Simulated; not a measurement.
```
Current across vacuum gaps: Ir(111) / 4.75 Å vacuum / Ir(111) and others
1.0
     2.71487    0.00000    0.00000
    -1.35743    2.35114    0.00000
     0.00000    0.00000   63.08357
Ir
22
Direct
  0.00000 0.00000 0.11096
  0.33333 0.66667 0.14610
  0.66667 0.33333 0.18124
  0.00000 0.00000 0.21638
  0.33333 0.66667 0.25152
  0.66667 0.33333 0.28666
  0.00000 0.00000 0.32180
  0.33333 0.66667 0.35694
  0.66667 0.33333 0.39207
  0.00000 0.00000 0.42721
  0.33333 0.66667 0.46235
  0.00000 0.00000 0.53765
  0.33333 0.66667 0.57279
  0.66667 0.33333 0.60793
  0.00000 0.00000 0.64306
  0.33333 0.66667 0.67820
  0.66667 0.33333 0.71334
  0.00000 0.00000 0.74848
  0.33333 0.66667 0.78362
  0.66667 0.33333 0.81876
  0.00000 0.00000 0.85390
  0.33333 0.66667 0.88904
# method: plane-wave DFT, PBEsol, PAW files; density and current solved under bias between two reservoirs (Landauer), atoms on ideal sites; PAW set soft_1
# program: unnamed code
# settings of one run: cutoff 420 eV, 8×8×1 k-mesh, Fermi-Dirac occupations, smearing width 0.1 eV, left face Ir(111), right face Ir(111), gap 4.75 A, plane to plane, PAW set soft 1
# cost: 3 runs, 13 min in all on 4 threads of Arm Neoverse V1, shared host (the runs of this entry)
# notes: The program’s warnings: xc potential rough in thin density. Spin-orbit coupling is left out, which matters for Ir.
# I/V at 0.6 V, gap 3.25 Å: 0.7426 G0 per cell
# I/V at 0.6 V, gap 4.75 Å: 0.09470 G0 per cell
# I/V at 0.6 V, gap 6.5 Å: 0.001534 G0 per cell
# decay constant β over all gaps: 1.91 Å⁻¹
# decay constant β between the two widest gaps: 2.36 Å⁻¹
# apparent barrier ħ²β²/8m from the widest gaps: 5.29 eV
```

[Logs are printed without paths, hosts, clocks, repeated set-up lines and the standing remarks that a program may print on its own settings, such as how far it seeks lower states.]

[Hosts, paths, dates, database ids (printed as entryN), source tags and the programs' standing remarks are cut or masked in the printed files.]
